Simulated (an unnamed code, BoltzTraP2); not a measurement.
# Band extrema and thermoelectric coefficients of Na3SeF (invented, antiperovskite type), part 3 of 3

How do electrons and holes move in Na3SeF (invented, antiperovskite type)? Find the band edges, their curvature and the transport coefficients against doping.

unnamed code; DFT LDA, scalar-relativistic, plane waves, PAW.

So far, gap on the ground-state mesh (eV): step 2 (a first look on a coarse mesh) 1.52; step 3 (relaxing cell and atoms, k-mesh 6×6×6, smearing width 0.02 eV) 2.33; step 7 (k-mesh 6×6×6, smearing width 0.01 eV, other band count) 2.33.

### 9. BoltzTraP2

A public code on the same bands checks the own sums.

This step: DFT LDA, scalar-relativistic, plane waves, PAW; rigid bands, constant relaxation time (BoltzTraP2 26.3.1).

Started as:

```
$ btp2 -vv -n 4 interpolate -m 5 -e -0.11 -E 0.11 boltztrap.boltztrap
$ btp2 -vv -n 4 integrate interpolation.bt2 300:1000:300
```

Numbers of over 12 decimals in the logs are rounded to 6 here.

Log:

```text
[... loader messages cut ...]
INFO    │ successfully loaded a VASP calculation
INFO    │ Fermi energy: 0.040954
INFO    │ Number of independent second-order linear response tensors: 1
INFO    │ Nvalence (before BANDANA) = 50.0
INFO    │ BANDANA output
INFO    │ 19 -0.042189 -0.020058 True
INFO    │ 20 -0.042189 -0.013868 True
INFO    │ 21 -0.033134 -0.010557 True
INFO    │ 22 -0.013741 -0.00190714 True
INFO    │ 23 -0.012745 -0.00190714 True
INFO    │ 24 -0.012745 -0.00190714 True
INFO    │ 25 0.083814 0.184315 True
INFO    │ Nvalence (after BANDANA chops off low and high lying bands) = 12.0
INFO    │ there are 56 irreducible k points in the input
INFO    │ 280 irreducible k points have been requested
INFO    │ 48 unique rotations
INFO    │ 13440 total k points in the sphere
INFO    │ 393 irreducible k points have been generated
INFO    │ the interpolation took 0.0258 s
INFO    │ about to save the results to <dir>
INFO    │ saving the results took 0.02 s
INFO    │ successfully loaded a BT2 calculation
INFO    │ Fermi energy: 0.040954
INFO    │ sucessfully loaded interpolation.bt2
INFO    │ rebuilding the bands took 0.115 s
INFO    │ computing the DOS took 0.0735 s
INFO    │ smoothing the DOS took 0.000504 s
INFO    │ Temperatures: [300. 600. 900.]
INFO    │ Fermi level from DFT: 0.040954
INFO    │ Refined Fermi level: 0.040795
INFO    │ Intrinsic chemical potential for each T: [0.04079468 0.04079468 0.04079468]
INFO    │ Chemical potentials: [-0.01585924 -0.01538515 -0.01491106 -0.01443697 -0.01396288 -0.01348879
INFO    │  ...
INFO    │ computing the FD moments took 0.077 s
INFO    │ trace output file: interpolation.trace
INFO    │ conductivity/seebeck output file: interpolation.condtens
INFO    │ Hall coefficient output file: interpolation.halltens
INFO    │ JSON output file: interpolation.btj
```

It took 3.2 s on 4 threads of Arm Neoverse V2, shared host; peak memory 0.54 GiB.

Resolved: 1.6 or more steps of the interpolation mesh to the thermal or Fermi wavevector, and some 400 points in the thermal shell; interpolated between the rows of .condtens and .halltens to the stated doping; x, y and z agree. Transport, by row:

```tsv
T (K)	doping (cm^-3, + holes)	mu - E_VBM (eV)	S x (uV/K)	sigma/tau x (1/(Ω m s))	kappa_e/tau x (W/(m K s))	R_H xyz, B along z (cm³/C)	resolved by the mesh
300	-1.00e21	3.072	-3.6	4.62e19	3.56e14	-0.00643	yes
300	-3.00e20	2.701	-32.4	1.76e19	1.16e14	-0.0203	no
300	-1.00e20	2.517	-58.7	6.18e18	4.36e13	-0.0631	no
300	-3.00e19	2.414	-115	2.08e18	1.23e13	-0.2	no
300	-1.00e19	2.361	-189.7	6.93e17	4.17e12	-0.615	no
300	-1.00e18	2.289	-376	7.06e16	3.94e11	-6.12	no
300	1.00e18	0.1877	845	3.67e15	1.69e10	7.91	yes
300	1.00e19	0.1281	646.8	3.67e16	1.69e11	0.791	yes
300	3.00e19	0.0996	552.3	1.10e17	5.08e11	0.263	yes
300	1.00e20	0.0681	449.1	3.66e17	1.69e12	0.0786	yes
300	3.00e20	0.0388	356	1.09e18	5.00e12	0.0258	yes
300	1.00e21	0.0045	257.1	3.53e18	1.60e13	0.00737	yes
600	-1.00e21	3.069	-27.7	4.71e19	6.90e14	-0.00629	yes
600	-3.00e20	2.693	-58.8	1.69e19	2.33e14	-0.0209	yes
600	-1.00e20	2.504	-105.9	6.12e18	7.82e13	-0.0627	no
600	-3.00e19	2.386	-185.3	1.95e18	2.25e13	-0.206	no
600	-1.00e19	2.312	-272.2	6.64e17	7.33e12	-0.616	yes
600	-1.00e18	2.184	-466.7	6.69e16	7.24e11	-6.15	yes
600	1.00e18	0.4399	910.5	2.63e15	1.51e10	5.62	yes
600	1.00e19	0.3208	712.3	2.63e16	1.54e11	0.561	yes
600	3.00e19	0.264	617.7	7.88e16	4.63e11	0.187	yes
600	1.00e20	0.2015	514	2.62e17	1.54e12	0.0558	yes
600	3.00e20	0.1441	419.4	7.84e17	4.62e12	0.0184	yes
600	1.00e21	0.0798	315.9	2.57e18	1.53e13	0.0053	yes
900	-1.00e21	3.062	-42.9	4.70e19	9.99e14	-0.00627	yes
900	-3.00e20	2.681	-85.4	1.66e19	3.29e14	-0.021	yes
900	-1.00e20	2.482	-146.5	5.98e18	1.09e14	-0.0629	yes
900	-3.00e19	2.342	-234.8	1.87e18	3.19e13	-0.208	yes
900	-1.00e19	2.243	-324.7	6.33e17	1.05e13	-0.622	yes
900	-1.00e18	2.058	-520.8	6.37e16	1.04e12	-6.22	yes
900	1.00e18	0.7058	940.7	2.12e15	1.95e10	4.71	yes
900	1.00e19	0.5272	742.6	2.12e16	1.99e11	0.47	yes
900	3.00e19	0.4419	648	6.36e16	5.99e11	0.157	yes
900	1.00e20	0.3483	544.2	2.12e17	2.00e12	0.0468	yes
900	3.00e20	0.2626	449.6	6.33e17	6.00e12	0.0155	yes
900	1.00e21	0.1671	345.8	2.08e18	2.01e13	0.00452	yes
```

Where its mesh resolves the carriers it lies within 11 µV/K of the own sums, in the mean over directions.

### 10. Summary of results

```json
{"gap": "2.333 eV, direct", "valence-band maximum": "Γ", "conduction-band minimum": "Γ", "electron masses (mₑ)": "0.392, 0.392, 0.392", "hole masses along [100], from the top branch down (mₑ)": "4.89, 4.89, 0.739", "hole masses along [111], from the top branch down (mₑ)": "6.84, 6.84, 0.688", "Seebeck coefficient at 300 K, n-type 1e19 cm⁻³ (x, y, z)": "-186, -186, -186 µV/K", "Seebeck coefficient at 300 K, p-type 1e19 cm⁻³ (x, y, z)": "648, 648, 648 µV/K"}
```

Na3SeF (invented, antiperovskite type) has a direct gap of 2.33 eV at this level, from Γ to Γ, with conductivity masses of 0.39 mₑ (from the curvature) for electrons and 7.7 mₑ (thermal average) for holes. The conduction valley is nearly isotropic. The valence top is 3-fold degenerate, so holes have several branches whose masses depend on direction. Spin–orbit coupling, left out here, would split a branch off, which lowers the hole density of states and the p-type Seebeck coefficient. At 1e20 cm⁻³ and 300 K the power factor over τ is larger for holes, by a factor of 3.6; equal relaxation times are assumed, which favours heavy bands. BoltzTraP2 and the finer own interpolation differ by 1 µV/K in the median over 29 shared points, 11 at most. Between 1e17 and 1e18 cm⁻³ the Seebeck coefficient of holes falls by 198 µV/K, the (k/e) ln 10 = 198 µV/K a decade of a non-degenerate gas. At 300 K and 1e18 cm⁻³ the holes give a Lorenz number of 1.54e-8 V²/K², against 1.86e-8 for one parabolic band: bands that are flat along one direction or narrow against kT pull it down (1.49e-8 in two dimensions). Holes this heavy tend to trap themselves as small polarons, for which band transport fails. Semilocal functionals usually give gaps that are too small, and light masses that are too light along with them. Spin–orbit coupling is left out, which can shift and split bands of the heavier elements. The structure was built on a prototype and is not known to exist; its stability against other structures was not tested. A zone-centre mode is imaginary: this structure is unstable and would distort. Heavy hole masses rest on level differences of a few meV, which the changing plane-wave count disturbs at this cutoff; they can be off by a quarter.

[Launcher and loader lines and one remark on files are left out of these logs.]

[Logs are printed without paths, hosts, clocks, repeated set-up lines and the standing remarks that a program may print on its own settings, such as how far it seeks lower states.]

[Hosts, paths, dates, database ids (printed as entryN), source tags and the programs' standing remarks are cut or masked in the printed files.]
